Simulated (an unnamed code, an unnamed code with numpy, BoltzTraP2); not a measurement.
# CsCuF2 (invented, alpha-NaFeO2 type): Seebeck coefficient, 300 K against p-type doping, fitted and tested on a withheld row

System: CsCuF2 (invented, alpha-NaFeO2 type), 1 Cs, 1 Cu and 2 F in the cell, space group R-3m. Cell as run: a = 5.930, b = 5.930, c = 5.930 Å, angles 35.3, 35.3, 35.3°, 4 atoms. From the study “CsCuF2 (invented, alpha-NaFeO2 type): band edges, effective masses and transport”.

Method: DFT LDA, scalar-relativistic, plane waves, PAW (unnamed code). Settings shared by all rows: cutoff 420 eV. Semilocal functionals usually give gaps that are too small, and light masses that are too light along with them. Spin–orbit coupling is left out, which can shift and split bands of the heavier elements. The structure was built on a prototype and is not known to exist; its stability against other structures was not tested.

Boltzmann transport in rigid bands with a constant relaxation time, without phonon drag. Mean of the diagonal.

Results; the value marked ? is withheld:

| p-type doping (cm⁻³) | Seebeck coefficient, 300 K (μV/K) |
| --- | --- |
| 1.000e17 | 981.3 |
| 1.000e18 | 784.6 |
| 3.000e18 | 689.9 |
| 1.000e19 | 586.2 |
| 3.000e19 | 491.7 |
| 1.000e20 | ? |
| 3.000e20 | 295.8 |
| 1.000e21 | 198.6 |

Fit the rows given and predict the Seebeck coefficient, 300 K at p-type doping = 1.000e20 cm⁻³.

**Law.** For a non-degenerate semiconductor the Seebeck coefficient moves by (k/e) ln 10 = 198 μV/K for each decade of carriers, a straight line in log10 n. Only rows with |S| over 200 μV/K (a picked bound, near the onset of degeneracy) and past any maximum of |S| are used. In symbols, S = c0 + c1 log10 n, with Seebeck coefficient, 300 K in μV/K.

**Fit.** Least squares on 6 rows: the means are 18.7385 for log10 n and 638.25 for the value; the sums about the means are Sxx = 7.27229 and Sxy = -1435.17. So c1 = Sxy/Sxx = -197.347 and c0 = 638.25 − c1 × 18.7385 = 4336.24.

| p-type doping (cm⁻³) | log10 n | computed | fit | computed − fit |
| --- | --- | --- | --- | --- |
| 1.000e17 | 17 | 981.3 | 981.34 | -0.04 |
| 1.000e18 | 18 | 784.6 | 783.99 | 0.61 |
| 3.000e18 | 18.477 | 689.9 | 689.86 | 0.04 |
| 1.000e19 | 19 | 586.2 | 586.65 | -0.45 |
| 3.000e19 | 19.477 | 491.7 | 492.51 | -0.81 |
| 3.000e20 | 20.477 | 295.8 | 295.17 | 0.63 |

The slope is -197 μV/K a decade, 99 % of the non-degenerate 198.

**Prediction.** At p-type doping = 1.000e20 cm⁻³, log10 n = 20, so the law predicts 389.30 μV/K. The computed value is 388.6 μV/K, 0.70 below the prediction (0.2 % of it). The row lies between fitted rows, so this is an interpolation. The miss is 1.3 times the rms residual of the fit, 0.52.

Wall times in the study that this comes from, which may hold more runs than are used here (unnamed code, LDA, CsCuF2, 4 atoms, cutoff 420 eV), all on 2 threads of AMD EPYC 9R45 (Zen 5), shared host:

| run | k-mesh | dense mesh | runs | wall time |
| --- | --- | --- | --- | --- |
| SCF | 6×6×6 | – | 1 | 1.5 s |
| cell relaxation | 6×6×6 | – | 1 | 4.7 s |
| cell relaxation | 9×9×9 | – | 2 | 3 to 9.4 s each |
| SCF, dense-mesh levels and bands, from a saved state | 9×9×9 | 18×18×18 | 1 | 7.6 s |
| SCF and states at listed k-points, from a saved state | 9×9×9 | – | 1 | 2.9 s |

[Hosts, paths, dates, database ids (printed as entryN), source tags and the programs' standing remarks are cut or masked in the printed files.]
